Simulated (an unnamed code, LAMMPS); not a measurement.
# How settings change the result for poly(vinylidene fluoride) with Li+ BF4- (capped chains of 10 units) at 300 K (142 atoms), part 2 of 3

One fixed geometry of poly(vinylidene fluoride) with Li+ BF4- (capped chains of 10 units) at 300 K (142 atoms) is solved on a ladder of settings. A setting counts as converged where the r.m.s. difference of forces stays under 1 % of the r.m.s. force.

unnamed code; Kohn-Sham DFT, PBE+D3(BJ), PAW (set soft_2), plane waves.

The cell: 44 C, 44 F, 52 H, 1 B and 1 Li. The network of contacts between molecules at the start is that of the classical potential that made the cell. The density was typed from a rule of thumb and may lie off the real one at this temperature. Only the Γ point is sampled in the main run, in a cell whose shortest periodic width is 11 Å.

So far. Step 4 (Functional PBE0+D3(BJ)): Forces differ from the reference by 311 meV/Å r.m.s., 30 % of their size; the pressure by -3.6 GPa and the gap by +2.4 eV. It took 1.8 min and 18 cycles; the reference's time can't be set against it, since the two runs asked for unlike analyses.

### 5. Accuracy high

The program's preset is set to high. The cutoff stays at 420 eV, so this doesn't test the plane-wave basis.

This step: Kohn-Sham DFT, PBE+D3(BJ), PAW (set soft_2), plane waves (unnamed code).

Contents of input.yaml:

```yaml
crystal:
  lattice:
    - [11.21675, 0.0, 0.0]
    - [0.0, 11.21675, 0.0]
    - [0.0, 0.0, 11.21675]
  atoms:
    [... the 142 atom lines of step 3 ...]
kpoints:
  mp_grid: { grid: [1, 1, 1] }
hamiltonian:
  xc: pbe
  dispersion: d3bj
scf:
  occupations: { method: gaussian, width: 0.05 }
output:
  forces: true
  stress: true
  populations: true
  dos:
    method: { smearing: { sigma: 0.08 } }
    de: 0.1
    projected: { site_lists: { B: [B], C: [C], F: [F], H: [H], Li: [Li] } }
  eigenvalues: true
accuracy: high
```

Started as:

```sh
> dft run input.yaml --threads 8 --pin off --max-ram 15872MiB --backend cpu --events-out ev --progress --plain --runs-dir out
```

The program printed:

```text
[...]
Crystal: 142 atoms, lattice volume = 1411.241 Å³
Basis set: ecut = 420 eV, 27609 PW (Γ), exchange–correlation on 180×180×180 points (8 copies of the dense FFT grid, shifted against one another)
Bands: 413, of which v1, the nominal top of the filled ones, is band 271 counted from 1 (270 counted from 0)
Symmetry: 1 space group operations
[...]
k-points: 1
[...]
SCF iter   1: F=—  HF=-47793.204464 eV  |F-HF|=—  |Δ(HF+E_count)|=         —  Δρ=5.81e-3  dr2=6.70e-1  ethr=1.77e-3  ⟨swp⟩=6.0  Hψ=1679  notcnv=0  defer=107
[...]
SCF iter  11: F=—  HF=-47793.001066 eV  |F-HF|=—  |Δ(HF+E_count)|=   6.16e-9  Δρ=3.31e-7  dr2=1.63e-9  ethr=3.44e-12  ⟨swp⟩=2.0  Hψ=544  notcnv=0
SCF iter  12: F=-47793.001066 eV  HF=-47793.001066 eV  |F-HF|=1.75e-10  |Δ(HF+E_count)|=  5.68e-10  Δρ=1.19e-7  dr2=1.98e-10  ethr=1.00e-12  ⟨swp⟩=5.0  Hψ=1345  notcnv=0
SCF 1 converged in 12 iterations: F = -47793.001066 eV  dr2 = 1.98e-10
[...]
SCF converged after 12 iterations
Free energy (F): -47793.001066 eV
[...]
Internal energy: -47793.001066 eV  (E = F + TS)
E sigma→0 (E₀):  -47793.001066 eV
Fermi energy:    2.657380 eV
[...]
Σ components = -47793.001066   (vs F -47793.001066, Δ=0.00e0)
--- Forces (eV/Å), atoms counted from 1 ---
  atom   1  C     -1.60007107     2.13284816    -0.09032594
  atom   2  C      0.64505850    -1.58813910     0.50891258
  atom   3  C     -0.83721005    -0.17065400     0.97110166
  atom   4  F      0.79475837     0.63302361     0.05782359
[...]
atom 142  Li    -0.24607179    -0.17023872    -0.57507810
  max |Σ_I F_I| component: 6.53e-6 eV/Å
--- Stress (GPa, compression-positive) ---
        5.968261       0.100657      -0.010629
        0.100656       6.984855      -0.376298
       -0.010629      -0.376298       6.561916
  P = ⅓ Tr σ = 6.5050 GPa (65.050 kbar)
--- Band table (eV) ---
[...]
--- Löwdin populations: 142 sites ---
  site symbol       q [e]
     0      C      4.4603
     1      C      4.2901
     2      C      3.3809
[...]
141     Li      2.2067
  spilling = 0.009492 (of n_electrons = 542.000000)
```

It took 9.3 s on 8 threads of Intel Xeon Platinum 8488C (Sapphire Rapids), shared host; peak memory 2.2 GiB; 66 s of CPU time.

Forces differ from the reference by 0.015 meV/Å r.m.s., 0.0015 % of their size, well within a tolerance of 1 %.

### 6. Functional LDA (no dispersion)

LDA has no gradient correction and tends to overbind. Besides, the dispersion term is dropped.

This step: Kohn-Sham DFT, LDA, PAW (set soft_2), plane waves (unnamed code).

input.yaml, the sections that differ from step 5:

```yaml
hamiltonian:
  xc: lda
output:
  forces: true
  stress: true
  populations: true
  dos:
    method: { smearing: { sigma: 0.15 } }
    de: 0.1
    projected: { site_lists: { B: [B], C: [C], F: [F], H: [H], Li: [Li] } }
  eigenvalues: true
# crystal, kpoints, scf: as in step 5
# accuracy: removed
```

The program printed:

```text
[...]
Crystal: 142 atoms, lattice volume = 1411.241 Å³
Basis set: ecut = 420 eV, 27609 PW (Γ)
Bands: 413, of which v1, the nominal top of the filled ones, is band 271 counted from 1 (270 counted from 0)
Symmetry: 1 space group operations
[...]
k-points: 1
[...]
SCF iter   1: F=—  HF=-46771.751332 eV  |F-HF|=—  |Δ(HF+E_count)|=         —  Δρ=1.11e-2  dr2=1.44e0  ethr=1.77e-3  ⟨swp⟩=6.0  Hψ=1621  notcnv=0  defer=108
[...]
SCF iter   9: F=—  HF=-46771.212642 eV  |F-HF|=—  |Δ(HF+E_count)|=   1.63e-6  Δρ=4.60e-6  dr2=2.37e-7  ethr=2.49e-10  ⟨swp⟩=2.0  Hψ=547  notcnv=0  defer=136
SCF iter  10: F=-46771.212642 eV  HF=-46771.212642 eV  |F-HF|=4.02e-8  |Δ(HF+E_count)|=   2.19e-7  Δρ=1.99e-6  dr2=4.59e-8  ethr=1.85e-11  ⟨swp⟩=15.0  Hψ=2580  notcnv=0
SCF 1 converged in 10 iterations: F = -46771.212642 eV  dr2 = 4.59e-8
[...]
SCF converged after 10 iterations
Free energy (F): -46771.212642 eV
[...]
Internal energy: -46771.212642 eV  (E = F + TS)
E sigma→0 (E₀):  -46771.212642 eV
Fermi energy:    2.306037 eV
[...]
Σ components = -46771.212642   (vs F -46771.212642, Δ=0.00e0)
--- Forces (eV/Å), atoms counted from 1 ---
  atom   1  C     -2.04974121     1.64053089    -0.23861991
  atom   2  C      0.69415068    -1.14863705    -0.05457186
  atom   3  C     -0.75370469    -0.00968670     0.71164213
  atom   4  F      0.16074791     0.45581152     0.56009828
[...]
atom 142  Li    -0.28878788    -0.15905072    -0.53914077
  max |Σ_I F_I| component: 5.54e-4 eV/Å
--- Stress (GPa, compression-positive) ---
        1.919285       0.162663      -0.109437
        0.162663       2.844131      -0.397093
       -0.109437      -0.397093       2.352307
  P = ⅓ Tr σ = 2.3719 GPa (23.719 kbar)
--- Band table (eV) ---
[...]
--- Löwdin populations: 142 sites ---
  site symbol       q [e]
     0      C      4.4954
     1      C      4.3137
     2      C      3.3926
[...]
141     Li      2.2181
  spilling = 0.009049 (of n_electrons = 542.000000)
```

The job ended after 7.5 s (8 threads; peak memory 1.9 GiB; 52 s of CPU time).

Keys that differ from the reference: hamiltonian.dispersion removed and hamiltonian.xc = "lda".

Forces differ from the reference by 319 meV/Å r.m.s., 31 % of their size; the pressure by -4.1 GPa and the gap by -0.19 eV.

### 7. R2SCAN+rVV10 (500 eV)

The model changes to r2SCAN+rVV10: the semilocal functional is swapped along with the treatment of dispersion, so the differences belong to both. Besides, the cutoff goes from 420 to 500 eV.

This step: Kohn-Sham DFT, r2SCAN+rVV10, PAW (set soft_2), plane waves (unnamed code).

input.yaml: that of step 6 with these lines changed.

```diff
@@ -10,3 +10,4 @@
 hamiltonian:
-  xc: lda
+  xc: r2scan
+  dispersion: rvv10
 scf:
@@ -16,3 +17,3 @@
   stress: true
-  populations: true
+  populations: intrinsic
   dos:
```

The program printed:

```text
[...]
Crystal: 142 atoms, lattice volume = 1411.241 Å³
Basis set: ecut = 500 eV, 35825 PW (Γ), exchange–correlation on 384×384×384 points (64 copies of the dense FFT grid, shifted against one another)
Bands: 413, of which v1, the nominal top of the filled ones, is band 271 counted from 1 (270 counted from 0)
Symmetry: 1 space group operations
[...]
k-points: 1
[... 6 lines on functional and potentials left out ...]
rVV10 density: all electrons in the spheres
[...]
SCF iter   1: F=—  HF=-47861.791669 eV  |F-HF|=—  |Δ(HF+E_count)|=         —  Δρ=1.13e-2  dr2=1.96e0  dr2_τ=1.17e1  ethr=1.77e-3  ⟨swp⟩=6.0  Hψ=1871  notcnv=0  defer=28
[...]
SCF iter   9: F=—  HF=-47861.497308 eV  |F-HF|=—  |Δ(HF+E_count)|=   8.10e-6  Δρ=4.21e-6  dr2=2.25e-7  dr2_τ=1.61e-8  ethr=2.74e-10  ⟨swp⟩=2.0  Hψ=534  notcnv=0  defer=136
SCF iter  10: F=-47861.497309 eV  HF=-47861.497309 eV  |F-HF|=2.21e-7  |Δ(HF+E_count)|=   1.08e-6  Δρ=2.18e-6  dr2=5.18e-8  dr2_τ=4.33e-9  ethr=1.85e-11  ⟨swp⟩=15.0  Hψ=2724  notcnv=0
SCF 1 converged in 10 iterations: F = -47861.497309 eV  dr2 = 5.18e-8
[...]
SCF converged after 10 iterations
Free energy (F): -47861.497309 eV
[...]
Internal energy: -47861.497309 eV  (E = F + TS)
E sigma→0 (E₀):  -47861.497309 eV
Fermi energy:    2.501870 eV
[...]
Σ components = -47861.497309   (vs F -47861.497309, Δ=0.00e0)
--- Forces (eV/Å), atoms counted from 1 ---
  atom   1  C     -1.54030084     2.25409764    -0.12072010
  atom   2  C      0.62516871    -1.71345932     0.57562495
  atom   3  C     -0.82340062    -0.08332885     0.82335330
  atom   4  F      0.46952238     0.57634935     0.33730741
[...]
atom 142  Li    -0.27123789    -0.18171619    -0.57956151
  max |Σ_I F_I| component: 9.60e-5 eV/Å
--- Stress (GPa, compression-positive) ---
        3.350002       0.098437      -0.074816
        0.098435       4.407051      -0.356268
       -0.074813      -0.356267       4.083914
  P = ⅓ Tr σ = 3.9470 GPa (39.470 kbar)
--- Band table (eV) ---
[...]
--- intrinsic populations: 142 sites ---
  site symbol       q [e]
     0      C      4.5256
     1      C      4.3535
     2      C      3.3946
[...]
141     Li      2.2000
  spilling = 0.000000 (of n_electrons = 542.000000)
```

It took 70 s on 8 threads; peak memory 5.4 GiB.

Keys that differ from the reference: hamiltonian.dispersion = "rvv10" and hamiltonian.xc = "r2scan".

Forces differ from the reference by 149 meV/Å r.m.s., 14 % of their size; the pressure by -2.6 GPa and the gap by +0.48 eV. It took 70 s and 10 cycles; the reference's time can't be set against it, since the two runs asked for unlike analyses.

### 8. K-mesh 2×2×2

A denser mesh tests the sampling of the Brillouin zone.

This step: Kohn-Sham DFT, PBE+D3(BJ), PAW (set soft_2), plane waves (unnamed code).

input.yaml, the sections that differ from step 7:

```yaml
kpoints:
  mp_grid: { grid: [2, 2, 2] }
hamiltonian:
  xc: pbe
  dispersion: d3bj
output:
  forces: true
  stress: true
  populations: true
  dos:
    method: { smearing: { sigma: 0.15 } }
    de: 0.1
    projected: { site_lists: { B: [B], C: [C], F: [F], H: [H], Li: [Li] } }
  eigenvalues: true
# crystal, scf: as in step 7
```

The program printed:

```text
[...]
Crystal: 142 atoms, lattice volume = 1411.241 Å³
Basis set: ecut = 420 eV, 27609 PW (Γ), exchange–correlation on 150×150×150 points (8 copies of the dense FFT grid, shifted against one another)
Bands: 413, of which v1, the nominal top of the filled ones, is band 271 counted from 1 (270 counted from 0)
Symmetry: 1 space group operations
[...]
k-points: 8
[...]
SCF iter   1: F=—  HF=-47793.207971 eV  |F-HF|=—  |Δ(HF+E_count)|=         —  Δρ=5.80e-3  dr2=6.71e-1  ethr=1.77e-3  ⟨swp⟩=6.0  Hψ=13457  notcnv=0  defer=780
[...]
SCF iter   8: F=—  HF=-47793.004367 eV  |F-HF|=—  |Δ(HF+E_count)|=   9.14e-7  Δρ=7.76e-6  dr2=7.73e-7  ethr=1.46e-9  ⟨swp⟩=2.0  Hψ=4363  notcnv=0  defer=1093
SCF iter   9: F=-47793.004367 eV  HF=-47793.004367 eV  |F-HF|=5.28e-8  |Δ(HF+E_count)|=   2.28e-8  Δρ=2.50e-6  dr2=8.52e-8  ethr=1.85e-11  ⟨swp⟩=14.0  Hψ=21362  notcnv=0
SCF 1 converged in 9 iterations: F = -47793.004367 eV  dr2 = 8.52e-8
[...]
SCF converged after 9 iterations
Free energy (F): -47793.004367 eV
[...]
Internal energy: -47793.004367 eV  (E = F + TS)
E sigma→0 (E₀):  -47793.004367 eV
Fermi energy:    2.657098 eV
[...]
Σ components = -47793.004367   (vs F -47793.004367, Δ=0.00e0)
--- Forces (eV/Å), atoms counted from 1 ---
  atom   1  C     -1.60115996     2.13288419    -0.09123376
  atom   2  C      0.64498181    -1.58756599     0.50844478
  atom   3  C     -0.83730436    -0.17003318     0.97169243
  atom   4  F      0.79570155     0.63297670     0.05767860
[...]
atom 142  Li    -0.24631702    -0.17044609    -0.57567759
  max |Σ_I F_I| component: 2.08e-4 eV/Å
--- Stress (GPa, compression-positive) ---
        5.966865       0.100429      -0.009333
        0.100428       6.977972      -0.375930
       -0.009333      -0.375930       6.558207
  P = ⅓ Tr σ = 6.5010 GPa (65.010 kbar)
--- Band table (eV; the first three rows and the last of 8) ---
[...]
--- Löwdin populations: 142 sites ---
  site symbol       q [e]
     0      C      4.4603
     1      C      4.2901
     2      C      3.3808
[...]
141     Li      2.2073
  spilling = 0.009492 (of n_electrons = 542.000000)
```

Run time: 67 s. Hardware: 8 threads; peak memory 12 GiB.

The program notes that it cut back its work space to fit the memory limit.

Forces differ from the reference by 0.89 meV/Å r.m.s., 0.087 % of their size, well within a tolerance of 1 %. It took 67 s and 9 cycles; the reference's time can't be set against it, since the two runs asked for unlike analyses.

### 9. Functional revPBE+D3(BJ)

This functional strengthens the gradient correction of exchange, which tends to weaken binding against PBE. Besides, the parameters of the dispersion term change with the functional.

This step: Kohn-Sham DFT, revPBE+D3(BJ), PAW (set soft_2), plane waves (unnamed code).

input.yaml, the sections that differ from step 8:

```yaml
kpoints:
  mp_grid: { grid: [1, 1, 1] }
hamiltonian:
  xc: revpbe
  dispersion: d3bj
output:
  forces: true
  stress: true
  populations: true
  dos:
    method: { smearing: { sigma: 0.08 } }
    de: 0.1
    projected: { site_lists: { B: [B], C: [C], F: [F], H: [H], Li: [Li] } }
  eigenvalues: true
# crystal, scf: as in step 8
```

The program printed:

```text
[...]
Crystal: 142 atoms, lattice volume = 1411.241 Å³
Basis set: ecut = 420 eV, 27609 PW (Γ), exchange–correlation on 150×150×150 points (8 copies of the dense FFT grid, shifted against one another)
Bands: 413, of which v1, the nominal top of the filled ones, is band 271 counted from 1 (270 counted from 0)
Symmetry: 1 space group operations
[...]
k-points: 1
[...]
SCF iter   1: F=—  HF=-47914.116169 eV  |F-HF|=—  |Δ(HF+E_count)|=         —  Δρ=7.43e-3  dr2=8.81e-1  ethr=1.77e-3  ⟨swp⟩=6.0  Hψ=1694  notcnv=0  defer=88
[...]
SCF iter   9: F=—  HF=-47913.899194 eV  |F-HF|=—  |Δ(HF+E_count)|=   4.56e-7  Δρ=3.13e-6  dr2=1.03e-7  ethr=1.85e-11  ⟨swp⟩=16.0  Hψ=2590  notcnv=0
SCF iter  10: F=-47913.899194 eV  HF=-47913.899194 eV  |F-HF|=2.42e-8  |Δ(HF+E_count)|=   6.96e-8  Δρ=1.41e-6  dr2=1.88e-8  ethr=1.85e-11  ⟨swp⟩=5.0  Hψ=1493  notcnv=0
SCF 1 converged in 10 iterations: F = -47913.899194 eV  dr2 = 1.88e-8
[...]
SCF converged after 10 iterations
Free energy (F): -47913.899194 eV
[...]
Internal energy: -47913.899194 eV  (E = F + TS)
E sigma→0 (E₀):  -47913.899194 eV
Fermi energy:    2.860869 eV
[...]
Σ components = -47913.899194   (vs F -47913.899194, Δ=0.00e0)
--- Forces (eV/Å), atoms counted from 1 ---
  atom   1  C     -1.48383681     2.27539958    -0.04478747
  atom   2  C      0.63328796    -1.72001434     0.66072646
  atom   3  C     -0.86645054    -0.17061520     0.98733573
  atom   4  F      0.94565607     0.69062415    -0.05188278
[...]
atom 142  Li    -0.23294533    -0.17999915    -0.58205620
  max |Σ_I F_I| component: 9.88e-5 eV/Å
--- Stress (GPa, compression-positive) ---
        7.030316       0.086427       0.012307
        0.086425       8.060613      -0.372430
        0.012307      -0.372430       7.663539
  P = ⅓ Tr σ = 7.5848 GPa (75.848 kbar)
--- Band table (eV) ---
[...]
--- Löwdin populations: 142 sites ---
  site symbol       q [e]
     0      C      4.4500
     1      C      4.2837
     2      C      3.3781
[...]
141     Li      2.2010
  spilling = 0.009684 (of n_electrons = 542.000000)
```

Wall time 9.1 s (8 threads); peak memory 2 GiB; 62 s of CPU time.

Forces differ from the reference by 80 meV/Å r.m.s., 7.7 % of their size; the pressure by +1.1 GPa and the gap by +0.18 eV.

### 10. Own harder PAW set (1050 eV)

The potentials are swapped, which tests an error that a higher cutoff doesn't remove. Both sets freeze the same number of core electrons. Besides, the cutoff goes from 420 to 1050 eV.

This step: Kohn-Sham DFT, PBE+D3(BJ), PAW (dft set), plane waves (unnamed code).

input.yaml: that of step 9 with these lines changed.

```diff
@@ -10,4 +10,5 @@
 hamiltonian:
-  xc: revpbe
+  xc: pbe
   dispersion: d3bj
+  pseudopotentials: { kind: paw, source: dft }
 scf:
@@ -19,3 +20,3 @@
   dos:
-    method: { smearing: { sigma: 0.08 } }
+    method: { smearing: { sigma: 0.1 } }
     de: 0.1
```

The program printed:

```text
[...]
Crystal: 142 atoms, lattice volume = 1411.241 Å³
Basis set: ecut = 1050 eV, 109127 PW (Γ), exchange–correlation on 240×240×240 points (8 copies of the dense FFT grid, shifted against one another)
Bands: 413, of which v1, the nominal top of the filled ones, is band 271 counted from 1 (270 counted from 0)
Symmetry: 1 space group operations
[...]
k-points: 1
[...]
SCF iter   1: F=—  HF=-47960.022692 eV  |F-HF|=—  |Δ(HF+E_count)|=         —  Δρ=1.60e-1  dr2=4.80e2  ethr=3.10e-3  ⟨swp⟩=7.0  Hψ=1989  notcnv=0  defer=121
[...]
SCF iter  12: F=—  HF=-47793.559346 eV  |F-HF|=—  |Δ(HF+E_count)|=   1.17e-7  Δρ=3.65e-6  dr2=1.89e-7  ethr=2.55e-10  ⟨swp⟩=2.0  Hψ=536  notcnv=0  defer=137
SCF iter  13: F=-47793.559346 eV  HF=-47793.559346 eV  |F-HF|=7.91e-9  |Δ(HF+E_count)|=   3.87e-8  Δρ=1.28e-6  dr2=2.04e-8  ethr=1.85e-11  ⟨swp⟩=19.0  Hψ=3339  notcnv=0
SCF 1 converged in 13 iterations: F = -47793.559346 eV  dr2 = 2.04e-8
[...]
SCF converged after 13 iterations
Free energy (F): -47793.559346 eV
[...]
Internal energy: -47793.559346 eV  (E = F + TS)
E sigma→0 (E₀):  -47793.559346 eV
Fermi energy:    2.649940 eV
[...]
Σ components = -47793.559346   (vs F -47793.559346, Δ=0.00e0)
--- Forces (eV/Å), atoms counted from 1 ---
  atom   1  C     -1.59064617     2.13399219    -0.08940439
  atom   2  C      0.63841542    -1.59405360     0.51249705
  atom   3  C     -0.84360632    -0.18858970     0.99485118
  atom   4  F      0.82293099     0.63308805     0.03087256
[...]
atom 142  Li    -0.24973542    -0.17096426    -0.57686862
  max |Σ_I F_I| component: 9.24e-5 eV/Å
--- Stress (GPa, compression-positive) ---
        6.042606       0.110608      -0.010334
        0.110608       7.056062      -0.368536
       -0.010334      -0.368536       6.625978
  P = ⅓ Tr σ = 6.5749 GPa (65.749 kbar)
--- Band table (eV) ---
[...]
--- Löwdin populations: 142 sites ---
  site symbol       q [e]
     0      C      4.4408
     1      C      4.2787
     2      C      3.3757
[...]
141     Li      2.2122
  spilling = 0.009496 (of n_electrons = 542.000000)
```

Run time: 34 s. Hardware: 8 threads; peak memory 6.3 GiB; 4.1 min of CPU time.

Keys that differ from the reference: hamiltonian.pseudopotentials.kind = "paw" and hamiltonian.pseudopotentials.source = "dft".

Forces differ from the reference by 14 meV/Å r.m.s., 1.3 % of their size; the pressure by +0.070 GPa. It took 34 s and 13 cycles; the reference's time can't be set against it, since the two runs asked for unlike analyses.

[end of part 2 of 3]

[Logs are printed without paths, hosts, clocks, repeated set-up lines and the standing remarks that a program may print on its own settings, such as how far it seeks lower states.]

[Hosts, paths, dates, database ids (printed as entryN), source tags and the programs' standing remarks are cut or masked in the printed files.]
